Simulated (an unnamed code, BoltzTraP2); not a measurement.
## Band extrema and thermoelectric coefficients of LaAs (invented, zincblende type)

How do electrons and holes move in LaAs (invented, zincblende type)? Find the band edges, their curvature and the transport coefficients against doping.

Calculated with the unnamed code; DFT PBE, scalar-relativistic, plane waves, PAW.

### Step 1. Starting point

Symmetry: F-43m, No. 216, cubic system. Conventional cell: a = 7.598 Å, b = 7.598 Å, c = 7.598 Å, α = 90.00°, β = 90.00°, γ = 90.00°. La has 4 As at 3.29 Å nearest. As has 4 La at 3.29 Å nearest. Farther neighbours are not listed.

### Step 2. A first look on a coarse mesh

A coarse mesh with broad smearing shows cheaply whether there is a gap and how far the cell is from rest. The later settings follow from it.

input.yaml reads:

```yaml
crystal:
  lattice:
    - [0.0, 3.79896, 3.79896]
    - [3.79896, 0.0, 3.79896]
    - [3.79896, 3.79896, 0.0]
  atoms:
    - { symbol: La, position: [0.0, 0.0, 0.0] }
    - { symbol: As, position: [0.75, 0.75, 0.75] }
kpoints:
  mp_grid: { grid: [4, 4, 4] }
hamiltonian:
  xc: pbe
scf:
  occupations: { method: gaussian, width: 0.1 }
output:
  forces: true
  stress: true
  eigenvalues: true
```

Started as:

```bash
$ dft run input.yaml --threads 2 --pin off --max-ram 5120MiB --backend cpu --events-out ev --progress --plain --runs-dir out
```

Numbers of over 12 decimals in the logs are rounded to 6 here.

The log of the run:

```text
Engine: dft, x86_64-unknown-linux-gnu
Pseudopotentials: kind: paw
Pseudopotential: La, paw, valence charge 11, recommended cutoff 420 eV (normal), La.paw
Pseudopotential: As, paw, valence charge 15, recommended cutoff 420 eV (normal), As.paw
Functional definition: PBE
  parameter kappa = 0.804
  parameter beta = 0.066725
  exchange = pbe_x(kappa = kappa, mu = beta*pi^2/3)
  correlation = pbe_c(beta = beta)
Crystal: 2 atoms, lattice volume = 109.654 Å³
Basis set: ecut = 420 eV, 2109 PW (Γ), exchange–correlation on 72×72×72 points (8 copies of the dense FFT grid, shifted against one another)
Bands: 17, of which v1, the nominal top of the filled ones, is band 13 counted from 1 (12 counted from 0)
Symmetry: 24 space group operations
Space group: F-43m (ITA 216), of the structure as read, at distance tolerance 4.8e-5 Å
k-points: 8 of 64 (time reversal used)
Non-local potential: La, projectors of the file, l = 0: 3, l = 1: 2, l = 2: 2, l = 3: 3
Non-local potential: As, projectors of the file, l = 0: 2, l = 1: 2, l = 2: 3, l = 3: 1
PAW form: soft (Blöchl's): semilocal exchange-correlation on the pseudo side does not see the compensation charge
PAW one-centre angular grid: La, 590 points (default); XC on 64 Gauss nodes
PAW one-centre angular grid: As, 590 points (default); XC on 64 Gauss nodes
Initial density: superposition of atomic densities (neutral atoms: chi_scale 0, normalization atom), corrected by the library's trained network
Initial wavefunctions: pseudopotential atomic-orbital guess
Functional: x = pbe(κ = 0.804, μ = 0.219515), c = pbe(β = 0.066725)
SCF iter   1: F=—  HF=-11107.497897 eV  |F-HF|=—  |Δ(HF+E_count)|=         —  Δρ=3.76e-3  dr2=2.65e-2  ethr=1.77e-3  ⟨swp⟩=4.0  Hψ=497  notcnv=0
preconditioner: auto → none  [insulator: Δε(μ)=1.274 eV  Ē_g=4.222 eV  σ=0.100 eV  W_gap=1.00  n_scr=14 (ndim 8)  ℏωp=10.0 eV  f_vac=0.155  D(μ)=0.00/eV (n_scr^D=0)  ε∞_Penn≈6.6]
SCF iter   2: F=—  HF=-11107.499075 eV  |F-HF|=—  |Δ(HF+E_count)|=   1.18e-3  Δρ=2.95e-3  dr2=2.75e-2  ethr=1.02e-4  ⟨swp⟩=2.8  Hψ=309  notcnv=0
SCF iter   3: F=—  HF=-11107.493199 eV  |F-HF|=—  |Δ(HF+E_count)|=   5.88e-3  Δρ=9.06e-4  dr2=5.11e-4  ethr=1.02e-4  ⟨swp⟩=2.1  Hψ=226  notcnv=0
SCF iter   4: F=—  HF=-11107.493854 eV  |F-HF|=—  |Δ(HF+E_count)|=   6.55e-4  Δρ=1.66e-4  dr2=2.63e-5  ethr=1.97e-6  ⟨swp⟩=2.5  Hψ=257  notcnv=0
SCF iter   5: F=—  HF=-11107.493881 eV  |F-HF|=—  |Δ(HF+E_count)|=   2.64e-5  Δρ=6.39e-5  dr2=3.57e-6  ethr=1.01e-7  ⟨swp⟩=2.0  Hψ=246  notcnv=0
SCF iter   6: F=-11107.493885 eV  HF=-11107.493885 eV  |F-HF|=1.80e-7  |Δ(HF+E_count)|=   4.55e-6  Δρ=8.94e-6  dr2=9.45e-8  ethr=3.85e-10  ⟨swp⟩=5.9  Hψ=795  notcnv=0
SCF 1 converged in 6 iterations: F = -11107.493885 eV  dr2 = 9.45e-8
  greatest PAW one-centre occupation: 0.999 electrons in one spin orbital (limit 2), on the As atom at site 1 (counted from 0), in its partial waves of l = 2
SCF converged after 6 iterations
Free energy (F): -11107.493885 eV
Harris-Foulkes:  -11107.493885 eV  (|F-HF|=1.80e-7)
Internal energy: -11107.493885 eV  (E = F + TS)
E sigma→0 (E₀):  -11107.493885 eV
Fermi energy:    3.966877 eV
--- Per-component energies (eV) ---
  E_band       = -432.798657
  E_kinetic    = 285.389383
  E_local      = -3106.004940  (includes V_loc(G=0)·N_el)
  E_nonlocal   = -574.279401
  E_hartree    = 1507.794452
  E_xc         = -213.820254
  E_vxc        = -220.374641  (∫ρ·V_xc dr)
  E_paw        = -7252.556224  (= ΣΔE_a)
  E_vpaw       = 166.873883  (= ΣTr[D̂ρ^β])
  E_aug_tail   = 0.000008  (compensation charges beyond the density's cutoff)
  E_ewald      = -1754.016909
  E_smearing   = -0.000000  (= −TS)
  E_closure    = 0.000000  (closes the sum)
  Σ components = -11107.493885   (vs F -11107.493885, Δ=0.00e0)
--- Forces (eV/Å), atoms counted from 1 ---
  atom   1  La     0.00000000    -0.00000000    -0.00000000
  atom   2  As     0.00000000    -0.00000000     0.00000000
  max |Σ_I F_I| component: 1.40e-16 eV/Å
--- Stress (GPa, compression-positive) ---
       -7.105360      -0.000000      -0.000000
       -0.000000      -7.105360       0.000000
       -0.000000       0.000000      -7.105360
  P = ⅓ Tr σ = -7.1054 GPa (-71.054 kbar)
--- Band table (eV; the first three rows and the last of 8) ---
  k-point 0: bands = [... 9 lower, -5.0848, 2.7635, 2.7635, 2.7635, 4.5504, 4.9675, 4.9675, 4.9675]
  k-point 1: bands = [... 9 lower, -4.9923, 2.4919, 2.8836, 2.8836, 4.8535, 4.9554, 4.9626, 4.9626]
  k-point 2: bands = [... 9 lower, -4.9025, 2.4987, 2.9883, 2.9883, 4.8994, 4.9400, 4.9464, 4.9464]
  k-point 7: bands = [... 9 lower, -4.8425, 2.6935, 2.7411, 3.3665, 4.8753, 4.9345, 4.9510, 4.9602]
```

It took 1.1 s on 2 threads of Intel Xeon Platinum 8488C (Sapphire Rapids), shared host; peak memory 0.37 GiB.

A gap read on the k-mesh alone can miss the band edges.

This step gave:

- free energy: -11107.4939 eV
- pressure: -7.105 GPa
- energy per atom: -5553.7469 eV
- volume per atom: 54.83 Å³
- VBM k: 0.25, -0.5, -0.25
- CBM k: 0, 0, 0
- gap on the ground-state mesh: 1.184 eV
- direct gap on the ground-state mesh: 1.509 eV

The cell starts stretched (-7.1 GPa), and the mesh shows a gap of 1.18 eV.

### Step 3. Relaxation, k-mesh 6×6×6

Gaps and masses hang on the geometry, which is therefore relaxed at this level first.

input.yaml, the sections that differ from step 2:

```yaml
kpoints:
  mp_grid: { grid: [6, 6, 6] }
scf:
  occupations: { method: gaussian, width: 0.02 }
relax:
  adjacent_minimum: "off"
  f_tol: 0.005
  max_steps: 80
  cell: { stress_tol: 0.05 }
# crystal, hamiltonian, output: as in step 2
```

The log of the run:

```text
[...]
Crystal: 2 atoms, lattice volume = 109.654 Å³
Basis set: ecut = 420 eV, 2109 PW (Γ), exchange–correlation on 72×72×72 points (8 copies of the dense FFT grid, shifted against one another)
Bands: 17, of which v1, the nominal top of the filled ones, is band 13 counted from 1 (12 counted from 0)
Symmetry: 24 space group operations
[...]
k-points: 16 of 216 (time reversal used)
[...]
SCF iter   1: F=—  HF=-11107.497829 eV  |F-HF|=—  |Δ(HF+E_count)|=         —  Δρ=3.76e-3  dr2=2.68e-2  ethr=1.77e-3  ⟨swp⟩=4.2  Hψ=1088  notcnv=0
[...]
SCF iter   7: F=-11107.493943 eV  HF=-11107.493943 eV  |F-HF|=4.11e-9  |Δ(HF+E_count)|=   1.99e-7  Δρ=5.31e-6  dr2=2.01e-8  ethr=3.85e-10  ⟨swp⟩=7.0  Hψ=1342  notcnv=0
SCF 1 converged in 7 iterations: F = -11107.493943 eV  dr2 = 2.01e-8
[...]
relax step   1: F+E_penalty+E_count = -11107.49394343 eV  Δ(F+E_penalty+E_count) = +0.000e0 eV  max|allowed force component| = 3.238e-17 eV/Å  Δτ_max = 0.0000 Å  P = -7.101 GPa  Ω = 109.654 Å³  (7 SCF iters, dr2 threshold 1.00e-7 eV, accepted)
Crystal: 2 atoms, lattice volume = 94.386 Å³
Basis set: ecut = 420 eV, 1837 PW (Γ), exchange–correlation on 72×72×72 points (8 copies of the dense FFT grid, shifted against one another)
[...]
iter 1 solved again at ethr=1.07e-4 eV; its pass at ethr=3.10e-3 eV (dr2=2.79e-2 eV) is discarded
[...]
SCF iter   7: F=-11108.099405 eV  HF=-11108.099405 eV  |F-HF|=4.36e-8  |Δ(HF+E_count)|=   2.18e-7  Δρ=5.47e-6  dr2=2.13e-8  ethr=6.38e-10  ⟨swp⟩=2.6  Hψ=1037  notcnv=0
SCF 2 converged in 7 iterations: F = -11108.099405 eV  dr2 = 2.13e-8
relax step   2: F+E_penalty+E_count = -11108.09940544 eV  Δ(F+E_penalty+E_count) = -6.055e-1 eV  max|allowed force component| = 4.568e-17 eV/Å  Δτ_max = 0.0000 Å  P = -5.253 GPa  Ω = 94.386 Å³  energy of the carried Pulay correction = +5.107e-4 eV  (7 SCF iters, dr2 threshold 2.00e-7 eV, accepted)
Crystal: 2 atoms, lattice volume = 80.606 Å³
Basis set: ecut = 420 eV, 1591 PW (Γ), exchange–correlation on 72×72×72 points (8 copies of the dense FFT grid, shifted against one another)
[...]
SCF iter   6: F=-11108.389762 eV  HF=-11108.389762 eV  |F-HF|=1.54e-8  |Δ(HF+E_count)|=   6.67e-6  Δρ=1.11e-5  dr2=9.96e-8  ethr=7.69e-10  ⟨swp⟩=5.6  Hψ=1456  notcnv=0
SCF 3 converged in 6 iterations: F = -11108.389762 eV  dr2 = 9.96e-8
relax step   3: F+E_penalty+E_count = -11108.38976167 eV  Δ(F+E_penalty+E_count) = -2.904e-1 eV  max|allowed force component| = 3.238e-17 eV/Å  Δτ_max = 0.0000 Å  P = -0.857 GPa  Ω = 80.606 Å³  energy of the carried Pulay correction = +1.042e-3 eV  (6 SCF iters, dr2 threshold 2.00e-7 eV, accepted)
[...]
relax step   4: F+E_penalty+E_count = -11108.39404893 eV  Δ(F+E_penalty+E_count) = -4.287e-3 eV  max|allowed force component| = 2.212e-17 eV/Å  Δτ_max = 0.0000 Å  P = +0.280 GPa  Ω = 78.379 Å³  energy of the carried Pulay correction = +1.136e-3 eV  (5 SCF iters, dr2 threshold 2.00e-7 eV, accepted)
[...]
relax step   5: F+E_penalty+E_count = -11108.39447560 eV  Δ(F+E_penalty+E_count) = -4.267e-4 eV  max|allowed force component| = 2.154e-17 eV/Å  Δτ_max = 0.0000 Å  P = -0.009 GPa  Ω = 78.916 Å³  energy of the carried Pulay correction = +1.113e-3 eV  (4 SCF iters, dr2 threshold 1.96e-7 eV, accepted)
[...]
SCF iter   7: F=-11108.393593 eV  HF=-11108.393593 eV  |F-HF|=3.64e-12  |Δ(HF+E_count)|=  8.37e-11  Δρ=2.69e-8  dr2=9.28e-13  ethr=1.00e-12  ⟨swp⟩=5.8  Hψ=1187  notcnv=0
SCF 6 converged in 7 iterations: F = -11108.393593 eV  dr2 = 9.28e-13
relax step   6: F+E_penalty+E_count = -11108.39359291 eV  Δ(F+E_penalty+E_count) = +8.827e-4 eV  max|allowed force component| = 1.503e-17 eV/Å  Δτ_max = 0.0000 Å  P = -0.012 GPa  Ω = 78.916 Å³  stress off target by 1.20e-2 GPa  SCF on the basis re-selected at this cell (its energy is not comparable with the rows above)  (7 SCF iters)
basis re-selected at this cell: Δ(F+E_penalty+E_count) = +8.827e-4 eV, ΔP = -0.003 GPa vs the last step (what re-selecting the basis moved, of the pressure what is left beyond the Pulay correction that the steps carried, after the strain that the cell walked since its last selection, with what the two solves' SCF thresholds leave and, on support functions, any second-order correction that the steps lacked; it is no m [...]
SCF converged after 7 iterations
Free energy (F): -11108.393593 eV
[...]
Internal energy: -11108.393593 eV  (E = F + TS)
E sigma→0 (E₀):  -11108.393593 eV
Fermi energy:    6.863976 eV
[...]
--- Stress (GPa, compression-positive) ---
       -0.012014      -0.000000      -0.000000
       -0.000000      -0.012014       0.000000
       -0.000000       0.000000      -0.012014
  P = ⅓ Tr σ = -0.0120 GPa (-0.120 kbar)
--- Band table (eV; the first three rows and the last of 16) ---
  k-point 0: bands = [... 9 lower, -2.8714, 4.9852, 4.9852, 4.9852, 7.6714, 8.6744, 8.6744, 8.6744]
  k-point 1: bands = [... 9 lower, -2.7427, 4.8057, 5.0903, 5.0903, 8.0887, 8.6098, 8.6098, 8.6577]
  k-point 2: bands = [... 9 lower, -2.5031, 4.8000, 5.2778, 5.2778, 8.3732, 8.5486, 8.5486, 8.6296]
  k-point 15: bands = [... 9 lower, -2.2244, 4.6606, 5.5708, 6.1288, 7.5991, 8.5229, 8.6020, 8.6793]
--- Relaxed structure (5 steps of the walk, 5 accepted, 1 SCFs on fresh bases) ---
  F+E_penalty+E_count = -11108.39359291 eV   max|allowed force component| = 1.503e-17 eV/Å   (the final SCF, on the basis selected at the relaxed cell)
  cell:  # Å, volume = 78.9158 Å³
    - [0, 3.404432, 3.404432]
    - [3.404432, 0, 3.404432]
    - [3.404432, 3.404432, 0]
  atoms:
    - { symbol: La, position: [0, 0, 0] }
    - { symbol: As, position: [0.750000, 0.750000, 0.750000] }
```

Wall time 24 s (2 threads); peak memory 0.46 GiB.

Step by step:

```tsv
step	energy less that of the first step (eV)	largest force component (eV/Å)	pressure (GPa)	volume (Å³)
1	0.0000	0.0000	-7.10	109.65
2	-0.6055	0.0000	-5.25	94.39
3	-0.8958	0.0000	-0.86	80.61
4	-0.9001	0.0000	0.28	78.38
5	-0.9005	0.0000	-0.01	78.92
6*	-0.8997	0.0000	-0.01	78.92
```

Relaxation steps marked * repeat the geometry before them on a plane-wave basis chosen anew for their cell, so energy and pressure can jump there.

Forces are held to the 24 operations that the run works with; a distortion that breaks them can't arise in this run.

```tsv
conventional cell, symmetrised	before	after	change
a (Å)	7.598	6.809	-10.4 %
b (Å)	7.598	6.809	-10.4 %
c (Å)	7.598	6.809	-10.4 %
volume (Å³/atom)	54.83	39.46	-28.0 %
```

Final coordinates:

```cif
data_structure
_symmetry_space_group_name_H-M 'P 1'
_symmetry_Int_Tables_number 1
_cell_length_a 4.8146
_cell_length_b 4.8146
_cell_length_c 4.8146
_cell_angle_alpha 60.000
_cell_angle_beta 60.000
_cell_angle_gamma 60.000
_cell_volume 78.92
loop_
_atom_site_label
_atom_site_type_symbol
_atom_site_fract_x
_atom_site_fract_y
_atom_site_fract_z
_atom_site_occupancy
La1 La 0.00000 0.00000 0.00000 1
As2 As 0.75000 0.75000 0.75000 1
```

Numbers from this step:

```yaml
free_energy: -11108.3936 eV
pressure: -0.01201 GPa
energy_per_atom: -5554.1968 eV
volume_per_atom: 39.46 Å³
vbm_k: 0.1667, -0.5, -0.3333
cbm_k: 0.1667, -0.5, -0.3333
gap_on_the_ground_state_mesh: 1.470 eV
direct_gap_on_the_ground_state_mesh: 1.470 eV
```

The relaxation ends with a pressure of -0.01 GPa.

### Step 4. Relaxing the structure, k-mesh 8×8×8

This relaxation starts from the cell in which the run before ended, with a plane-wave basis chosen for that cell.

input.yaml, the sections that differ from step 3:

```yaml
crystal:
  lattice:
    - [0.0, 3.4044323186, 3.4044323186]
    - [3.4044323186, 0.0, 3.4044323186]
    - [3.4044323186, 3.4044323186, 0.0]
  atoms:
    - { symbol: La, position: [0.0, 0.0, 0.0] }
    - { symbol: As, position: [0.75, 0.75, 0.75] }
kpoints:
  mp_grid: { grid: [8, 8, 8] }
output:
  forces: true
  stress: true
  eigenvalues: true
  write_density: true
  write_potential: true
  elf: true
  volumetric_format: npy
# hamiltonian, scf, relax: as in step 3
```

The log of the run:

```text
[...]
Crystal: 2 atoms, lattice volume = 78.916 Å³
Basis set: ecut = 420 eV, 1471 PW (Γ), exchange–correlation on 72×72×72 points (8 copies of the dense FFT grid, shifted against one another)
Bands: 17, of which v1, the nominal top of the filled ones, is band 13 counted from 1 (12 counted from 0)
Symmetry: 24 space group operations
[...]
k-points: 29 of 512 (time reversal used)
[...]
k-point 28: bands = [... 9 lower, -2.2228, 5.0170, 5.1609, 6.1338, 7.5807, 8.5253, 8.5995, 8.6721]
--- Relaxed structure (1 steps of the walk, 1 accepted, 1 SCFs on fresh bases) ---
[...]
cell:  # Å, volume = 78.9158 Å³
    - [0.0, 3.4044323186, 3.4044323186]
    - [3.4044323186, 0.0, 3.4044323186]
    - [3.4044323186, 3.4044323186, 0.0]
  atoms:
    - { symbol: La, position: [0.0, 0.0, 0.0] }
    - { symbol: As, position: [0.75, 0.75, 0.75] }
[key lines of the parts left out:]
SCF converged after 5 iterations
Free energy (F): -11108.393418 eV
Fermi energy:    6.857252 eV
P = ⅓ Tr σ = -0.0090 GPa (-0.090 kbar)
```

It took 6.2 s on 2 threads; peak memory 0.47 GiB.

Little changed from the start: no atom moved by 0.005 Å and no cell edge by 0.1 %.

This step gave:

```
free energy                         : -11108.3934 eV
pressure                            : -0.009008 GPa
energy per atom                     : -5554.1967 eV
VBM k                               : 0.25, -0.5, -0.25
CBM k                               : 0.25, -0.5, -0.25
gap on the ground-state mesh        : 1.447 eV
direct gap on the ground-state mesh : 1.447 eV
```

Between step 3 and this run (k-mesh 8×8×8) the value for the gap on the ground-state mesh moves from 1.47 eV to 1.45 eV.

### Step 5. Tight relaxation

The runs that follow take small differences, which need a base closer to rest than an ordinary relaxation gives.

input.yaml, the sections that differ from step 4:

```yaml
scf:
  occupations: { method: fixed }
output:
  forces: true
  stress: true
  eigenvalues: true
relax:
  adjacent_minimum: "off"
  f_tol: 0.001
  max_steps: 60
  cell: { stress_tol: 0.01 }
# crystal, kpoints, hamiltonian: as in step 4
```

The log of the run:

```text
[...]
Crystal: 2 atoms, lattice volume = 78.916 Å³
Basis set: ecut = 420 eV, 1471 PW (Γ), exchange–correlation on 72×72×72 points (8 copies of the dense FFT grid, shifted against one another)
Bands: 17, of which v1, the nominal top of the filled ones, is band 13 counted from 1 (12 counted from 0)
Symmetry: 24 space group operations
[...]
k-points: 29 of 512 (time reversal used)
[...]
k-point 28: bands = [... 9 lower, -2.2228, 5.0170, 5.1609, 6.1338, 7.5807, 8.5253, 8.5995, 8.6721]
--- Relaxed structure (1 steps of the walk, 1 accepted, 1 SCFs on fresh bases) ---
[...]
cell:  # Å, volume = 78.9158 Å³
    - [0.0, 3.4044323186, 3.4044323186]
    - [3.4044323186, 0.0, 3.4044323186]
    - [3.4044323186, 3.4044323186, 0.0]
  atoms:
    - { symbol: La, position: [0.0, 0.0, 0.0] }
    - { symbol: As, position: [0.75, 0.75, 0.75] }
[key lines of the parts left out:]
SCF converged after 6 iterations
Free energy (F): -11108.393418 eV
Fermi energy:    6.133824 eV
P = ⅓ Tr σ = -0.0090 GPa (-0.090 kbar)
```

Elapsed: 5 s, on 2 threads; peak memory 0.46 GiB; 9.4 s of CPU time.

Little changed from the start: no atom moved by 0.005 Å and no cell edge by 0.1 %.

This step gave:

```
pressure : -0.009011 GPa
```

(Continued in part 2 of 3.)

[Launcher and loader lines and one remark on files are left out of these logs.]

[Logs are printed without paths, hosts, clocks, repeated set-up lines and the standing remarks that a program may print on its own settings, such as how far it seeks lower states.]

[Hosts, paths, dates, database ids (printed as entryN), source tags and the programs' standing remarks are cut or masked in the printed files.]
